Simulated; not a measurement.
# Transmission past a defect: armchair SiC nanoribbon (N = 3, H edges), vacancy of one edge or surface Si, part 2 of 4

Aim: how much does this defect scatter, and at which energies?

DFT PBE, plane waves, PAW; relaxation of a wire's period (the session's first sound run).

So far. Step 2 (Relaxation of atoms and period): The cell's length comes to 5.442 Å with spin left out.

### 3. The perfect wire

This step: DFT PBE, plane waves, PAW; channels and complex bands of a perfect wire.

At the relaxed period the Bloch states of the perfect wire are found at each energy: those that move forward count the open channels, and those that decay describe how a disturbance dies away inside the wire itself. An energy step of 0.035 eV is under the 0.039 eV that the program asks for its thermal average at 300 K.

input.yaml

```yaml
crystal:
  lattice:
    - [12.56, 0.0, 0.0]
    - [0.0, 7.0, 0.0]
    - [0.0, 0.0, 5.4421406573]
  atoms:
    - { symbol: Si, position: [0.380745627, 0.5, 0.008372584] }
    - { symbol: Si, position: [0.619245065, 0.5, 0.008372584] }
    - { symbol: C, position: [0.379022721, 0.5, 0.329568034] }
    - { symbol: C, position: [0.620967971, 0.5, 0.329568034] }
    - { symbol: H, position: [0.302205854, 0.5, 0.423350001] }
    - { symbol: H, position: [0.697784838, 0.5, 0.423350001] }
    - { symbol: Si, position: [0.499995346, 0.5, 0.499894246] }
    - { symbol: C, position: [0.499995346, 0.5, 0.831324681] }
    - { symbol: H, position: [0.277266053, 0.5, 0.873844797] }
    - { symbol: H, position: [0.722724639, 0.5, 0.873844797] }
kpoints:
  mp_grid: { grid: [1, 1, 15] }
scf:
  occupations: { method: fermi_dirac, width: 0.05 }
hamiltonian:
  xc: pbe
output:
  transmission:
    e_range: [-1.26, 1.26]
    de: 0.035
    kmesh: [1, 1]
    reduced_basis: true
    leads: [[0, 0]]
basis:
  ecutwfc: "350 eV"
```

Command:

```bash
$ dft run input.yaml --threads 4 --pin off --max-ram 16384MiB --backend cpu --events-out ev --progress --plain --runs-dir out
```

Numbers of over 12 decimals in the logs are rounded to 6 here.

What it wrote:

```text
Warning: basis.ecutwfc = 350 eV is below the records' recommended 420 eV, and the density's cutoff is lower with it unless basis.ecutrho_ratio is high enough to keep the records' density cutoff: compare with a run at a higher cutoff
[...]
Crystal: 10 atoms, lattice volume = 478.473 Å³
Basis set: ecut = 350 eV, 7131 PW (Γ)
Bands: 24, of which v1, the nominal top of the filled ones, is band 14 counted from 1 (13 counted from 0)
Symmetry: 4 space group operations
[...]
k-points: 8 of 15 (time reversal used)
[...]
SCF iter   1: F=—  HF=-2720.832891 eV  |F-HF|=—  |Δ(HF+E_count)|=         —  Δρ=2.13e-3  dr2=2.36e-2  ethr=1.77e-3  ⟨swp⟩=8.6  Hψ=1327  notcnv=0  defer=3
[...]
SCF iter   7: F=-2720.851375 eV  HF=-2720.851375 eV  |F-HF|=1.21e-7  |Δ(HF+E_count)|=   9.96e-7  Δρ=4.03e-6  dr2=8.40e-8  ethr=3.57e-10  ⟨swp⟩=11.2  Hψ=1098  notcnv=0
SCF 1 converged in 7 iterations: F = -2720.851375 eV  dr2 = 8.40e-8
[...]
transmission: 7 of 42 steps passed
transmission: 14 of 42 steps passed
[...]
transmission: 42 of 42 steps passed
Second SCF, for the conductance: iteration 1, dr2 7.511e-8 eV
Second SCF, for the conductance: iteration 2, dr2 1.390e-8 eV
Second SCF, for the conductance: iteration 3, dr2 2.353e-9 eV
transmission: 7 of 42 steps passed
transmission: 14 of 42 steps passed
[...]
transmission: 42 of 42 steps passed
SCF converged after 7 iterations
Free energy (F): -2720.851375 eV
[...]
Internal energy: -2720.851375 eV  (E = F + TS)
E sigma→0 (E₀):  -2720.851375 eV
Fermi energy:    -1.753226 eV
[...]
--- Band table (eV; the first three rows and the last of 8) ---
  k-point 0: bands = [... 10 lower, -5.1886, -5.1624, -3.5970, -2.9517, -0.5551, 0.3873, 0.5867, 1.0009, ... 6 higher]
  k-point 1: bands = [... 10 lower, -5.2061, -5.1689, -3.5901, -3.0252, -0.4782, 0.3526, 0.5943, 1.0204, ... 6 higher]
  k-point 2: bands = [... 10 lower, -5.2563, -5.1981, -3.5701, -3.2191, -0.2749, 0.2570, 0.6186, 1.0782, ... 6 higher]
  k-point 7: bands = [... 10 lower, -5.5521, -4.9981, -4.5562, -3.4204, -0.3169, 1.1013, 1.2779, 1.3640, ... 6 higher]
--- Transmission ---
  basis      : 639 plane waves across, 7 finite elements along
  points     : 1, standing for a mesh of 1 x 1
  filling    : by a second SCF (3 iterations) under fermi_dirac of width 0.025852 eV on a mesh of 1 x 1 x 23, whose Fermi level is -1.753106 eV
  energies   : 73 from -1.260000 to 1.260000 eV about the Fermi level, 0.035000 eV apart; the leads are filled to 0.000000 eV, and channels, transmission and decay are at 0.000000 eV
  crystal 0  : C3H4Si3, at the sites [0, 0], period 5.4421 Å: whole cells are its period
    offset         : up to 0.0000 Å between an atom of the period and one for which it stands
    filled         : 3.8 meV over the level at which it is neutral
    channels       : 0.000000e0 a spin
    conductance    : none, the energies end too early or step too widely for 300 K: set another output.transmission.e_range or a lower de, or, where they end at an eighth of basis.ecutwfc, a higher one
    slowest decay  : 0.2093 /Å at (0.0000, 0.0000)
```

Elapsed: 74 s, on 4 threads of Arm Neoverse V2, shared host; peak memory 0.91 GiB; 4 min of CPU time.

Reading the cycles: dr2 is the Hartree energy of the density residual (eV), the measure of convergence; HF is the Harris–Foulkes estimate of the energy, which meets the free energy F at convergence.

Numbers from this step:

```yaml
channels_at_the_energy_nearest_the_fermi_level_one_spin: 0
slowest_decay_in_the_lead_at_the_energy_nearest_the_fermi_level: 0.2093 Å⁻¹
band_gap_on_the_path_through_both_edges: 2.397 eV
```

Table of open channels of the lead, one spin by energy, zero at the Fermi level:

| energy (eV) | open channels of the lead, one spin |
| --- | --- |
| -1.26 | 1 |
| -1.19 | 0 |
| -1.12 | 0 |
| -1.05 | 0 |
| -0.98 | 0 |
| -0.91 | 0 |
| -0.84 | 0 |
| -0.77 | 0 |
| -0.70 | 0 |
| -0.63 | 0 |
| -0.59 | 0 |
| -0.53 | 0 |
| -0.46 | 0 |
| -0.39 | 0 |
| -0.32 | 0 |
| -0.24 | 0 |
| -0.17 | 0 |
| -0.10 | 0 |
| -0.04 | 0 |
| 0.00 | 0 |
| 0.04 | 0 |
| 0.10 | 0 |
| 0.17 | 0 |
| 0.24 | 0 |
| 0.32 | 0 |
| 0.39 | 0 |
| 0.46 | 0 |
| 0.53 | 0 |
| 0.59 | 0 |
| 0.63 | 0 |
| 0.70 | 0 |
| 0.77 | 0 |
| 0.84 | 0 |
| 0.91 | 0 |
| 0.98 | 0 |
| 1.05 | 0 |
| 1.12 | 0 |
| 1.19 | 0 |
| 1.26 | 1 |

The slowest values at each energy, most degenerate partners merged, listed up to 1.5 1/Å. Table of Im kz of the slowest decaying states by energy, zero at the Fermi level:

| energy (eV) | decay 1 (Å⁻¹) | decay 2 (Å⁻¹) | decay 3 (Å⁻¹) | decay 4 (Å⁻¹) |
| --- | --- | --- | --- | --- |
| -1.190 | 0.0336 | 0.394 | 0.398 | 0.409 |
| -1.085 | 0.0936 | 0.395 | 0.411 | 0.415 |
| -1.015 | 0.116 | 0.396 | 0.412 | 0.424 |
| -0.910 | 0.140 | 0.396 | 0.413 | 0.435 |
| -0.805 | 0.159 | 0.397 | 0.414 | 0.442 |
| -0.700 | 0.173 | 0.397 | 0.415 | 0.446 |
| -0.595 | 0.184 | 0.397 | 0.415 | 0.448 |
| -0.490 | 0.193 | 0.396 | 0.415 | 0.448 |
| -0.385 | 0.200 | 0.395 | 0.415 | 0.447 |
| -0.315 | 0.203 | 0.395 | 0.414 | 0.445 |
| -0.210 | 0.207 | 0.393 | 0.413 | 0.441 |
| -0.105 | 0.209 | 0.392 | 0.412 | 0.435 |
| 0.000 | 0.209 | 0.390 | 0.410 | 0.428 |
| 0.105 | 0.208 | 0.388 | 0.409 | 0.420 |
| 0.210 | 0.206 | 0.385 | 0.406 | 0.41 |
| 0.315 | 0.201 | 0.382 | 0.399 | 0.404 |
| 0.385 | 0.198 | 0.380 | 0.390 | 0.402 |
| 0.490 | 0.191 | 0.377 | 0.377 | 0.399 |
| 0.595 | 0.181 | 0.361 | 0.373 | 0.395 |
| 0.700 | 0.170 | 0.343 | 0.370 | 0.391 |
| 0.805 | 0.155 | 0.323 | 0.365 | 0.387 |
| 0.910 | 0.136 | 0.299 | 0.361 | 0.382 |
| 1.015 | 0.111 | 0.272 | 0.356 | 0.377 |
| 1.085 | 0.0888 | 0.250 | 0.352 | 0.373 |
| 1.190 | 0.0222 | 0.212 | 0.346 | 0.367 |

By hand: a barrier of this wire, of length L, would pass T ∝ exp(−2κL) at this energy; with κ = 0.209 Å⁻¹ one decade takes ln 10 / (2κ) = 5.50 Å.

At the computed energy nearest the Fermi level there are 0 channels a spin; the gap is 2.40 eV.

(Part 2 of 4 ends here.)

[Logs are printed without paths, hosts, clocks, repeated set-up lines and the standing remarks that a program may print on its own settings, such as how far it seeks lower states.]

[Hosts, paths, dates, database ids (printed as entryN), source tags and the programs' standing remarks are cut or masked in the printed files.]
